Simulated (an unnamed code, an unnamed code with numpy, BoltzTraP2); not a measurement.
# BiB (invented, zincblende type): electron mobility, acoustic against temperature, fitted and tested on a withheld row

System: BiB (invented, zincblende type), 1 B and 1 Bi in the cell, space group F-43m. Cell as run: a = 3.905, b = 3.905, c = 3.905 Å, angles 60.0, 60.0, 60.0°, 2 atoms. From the study “What limits the mobility in BiB (invented, zincblende type)”.

Method: DFT PBE, scalar-relativistic, plane waves, PAW (unnamed code). Settings shared by all rows: cutoff 420 eV. The relaxation-time mobilities include in-scattering, computed again from the inputs after a first pass without it. Two models stand side by side: the polaron model dresses the carrier and counts polar modes alone, while the relaxation-time model keeps the bare mass and adds acoustic and impurity scattering, so their mobilities need not agree. Hellwarth's formula also reads low where kT is well under the phonon energy, by about 3kT/2ħω. These are closed-form models on parabolic, isotropic bands, good for trends.

Models at n = N_ionised = 1e16 cm^-3; no intervalley or optical deformation scattering.

Results; the value marked ? is withheld:

| temperature (K) | electron mobility, acoustic (cm²/Vs) |
| --- | --- |
| 100 | 25100000 |
| 150 | 14600000 |
| 200 | ? |
| 300 | 5500000 |
| 400 | 3620000 |
| 500 | 2610000 |
| 700 | 1590000 |

What electron mobility, acoustic should the row at temperature = 200 K hold? Fit a suitable law to the other rows.

**Law.** Phonon-limited mobilities often follow a power of the temperature over a limited range, a straight line of ln μ against ln T. Only rows from 200 K up are used. In symbols, ln μ = c0 + c1 ln T, with electron mobility, acoustic in cm²/Vs.

**Fit.** Least squares on 4 rows: the means are 6.11525 for ln T and 14.9191 for ln μ; the sums about the means are Sxx = 0.384441 and Sxy = -0.563224. So c1 = Sxy/Sxx = -1.465 and c0 = 14.9191 − c1 × 6.11525 = 23.878.

| temperature (K) | ln T | ln μ | computed | fit | computed − fit |
| --- | --- | --- | --- | --- | --- |
| 300 | 5.7038 | 15.5203 | 5500000 | 5509216.6 | -9216.6 |
| 400 | 5.9915 | 15.1020 | 3620000 | 3614458.1 | 5541.9 |
| 500 | 6.2146 | 14.7749 | 2610000 | 2606740.1 | 3259.9 |
| 700 | 6.5511 | 14.2792 | 1590000 | 1592217.9 | -2217.9 |

The exponent is c1 = -1.47, so μ goes as T^-1.5 over this range.

**Prediction.** At temperature = 200 K, ln T = 5.2983, the fit gives ln μ = 16.1160, so the law predicts 9978970.6 cm²/Vs. The computed value is 9810000 cm²/Vs, 168970.6 below the prediction (1.7 % of it). The row lies beyond the fitted rows, so this is an extrapolation.

Measured cost of this study's runs, whether or not they are used above (PBE, BiB, 2 atoms), all on 2 threads of Arm Neoverse V2, shared host:

| program | run | k-mesh | cutoff | dense mesh | runs | wall time |
| --- | --- | --- | --- | --- | --- | --- |
| unnamed code | SCF | 6×6×6 | 420 eV | – | 1 | 0.54 s |
| unnamed code | cell relaxation | 12×12×12 | 420 eV | – | 2 | 7.7 to 9.8 s each |
| unnamed code | SCF, dense-mesh levels and bands, from a saved state | 12×12×12 | 420 eV | 20×20×20 | 1 | 7.8 s |
| unnamed code | SCF and states at listed k-points, from a saved state | 12×12×12 | 420 eV | – | 3 | 2.7 to 6.5 s each |
| BoltzTraP2 | BoltzTraP2 interpolation and integration | – | – | 20×20×20 | 1 | 5.5 s |
| unnamed code | SCF and states at listed k-points | 8×8×8 | 420 eV | – | 4 | 1.3 to 2.3 s each |
| unnamed code | relaxation of atoms and states at listed k-points | 8×8×8 | 420 eV | – | 2 | 6.3 to 7.8 s each |
| unnamed code | DFPT phonons | 12×12×12 | 420 eV | – | 1 | 52 s |

[Hosts, paths, dates, database ids (printed as entryN), source tags and the programs' standing remarks are cut or masked in the printed files.]
